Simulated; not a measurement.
Computed results, one entry a study.

```xyz
17
Lattice="4.971 0.000 0.000 1.657 4.687 0.000 0.000 0.000 25.796" Properties=species:S:1:pos:R:3 subject="Simulated STM of Fe(110)-(2x2)-Na, hollow site" method="plane-wave DFT, PBEsol, built-in PAW; Tersoff-Hamann images (and 1 further level or step)" program="unnamed code" settings_of_one_run="cutoff 420 eV, 14×14×1 k-mesh, Fermi-Dirac occupations, smearing width 0.05 eV, collinear spin, surface Fe(110)-(2x2)-Na, hollow site, biases (-0.2, -0.7, -1.5, 0.2, 0.7, 1.5) V, heights (2.5, 4) Å, PAW set soft 2, starting moments on Fe, summing to 40 μB" cost="4 runs, 17 min in all on 8 threads of AMD EPYC 7B13 (Zen 3), shared host (the runs of this entry)" notes="The run is spin-polarised, with a total moment of 39.13 μB a cell (absolute 40.67). The program’s warnings: moment headroom below auto and xc potential rough in thin density. The in-plane cell was held at the value typed in, not relaxed." work_function="1.88 eV" filled_states_sample_bias_minus_0p2_v_setpoint_the_mean_density_at_2p5_a="corrugation 0.50 Å, highest over Na" filled_states_sample_bias_minus_0p2_v_setpoint_the_mean_density_at_4_a="corrugation 0.20 Å, highest over Na" filled_states_sample_bias_minus_0p7_v_setpoint_the_mean_density_at_2p5_a="corrugation 0.42 Å, highest over Na" filled_states_sample_bias_minus_0p7_v_setpoint_the_mean_density_at_4_a="corrugation 0.18 Å, highest over Na" filled_states_sample_bias_minus_1p5_v_setpoint_the_mean_density_at_2p5_a="corrugation 0.43 Å, highest over Na" filled_states_sample_bias_minus_1p5_v_setpoint_the_mean_density_at_4_a="corrugation 0.19 Å, highest over Na" empty_states_sample_bias_plus_0p2_v_setpoint_the_mean_density_at_2p5_a="corrugation 0.56 Å, highest over Na" empty_states_sample_bias_plus_0p2_v_setpoint_the_mean_density_at_4_a="corrugation 0.22 Å, highest over Na" empty_states_sample_bias_plus_0p7_v_setpoint_the_mean_density_at_2p5_a="corrugation 0.70 Å, highest over Na" empty_states_sample_bias_plus_0p7_v_setpoint_the_mean_density_at_4_a="corrugation 0.25 Å, highest over Na"
Fe    0.000    0.000    8.500
Fe    0.828    2.343    8.500
Fe    2.485    0.000    8.500
Fe    3.314    2.343    8.500
Fe    1.657    1.172   10.529
Fe    2.485    3.515   10.529
Fe    4.142    1.172   10.529
Fe    4.971    3.515   10.529
Fe    0.000    0.000   12.459
Fe    0.829    2.343   12.479
Fe    2.486    0.000   12.479
Fe    3.314    2.344   12.470
Fe    1.660    1.174   14.413
Fe    2.475    3.532   14.346
Fe    4.154    1.156   14.346
Fe    4.969    3.513   14.412
Na    3.309    2.340   16.839
```

[Logs are printed without paths, hosts, clocks, repeated set-up lines and the standing remarks that a program may print on its own settings, such as how far it seeks lower states.]

[Hosts, paths, dates, database ids (printed as entryN), source tags and the programs' standing remarks are cut or masked in the printed files.]
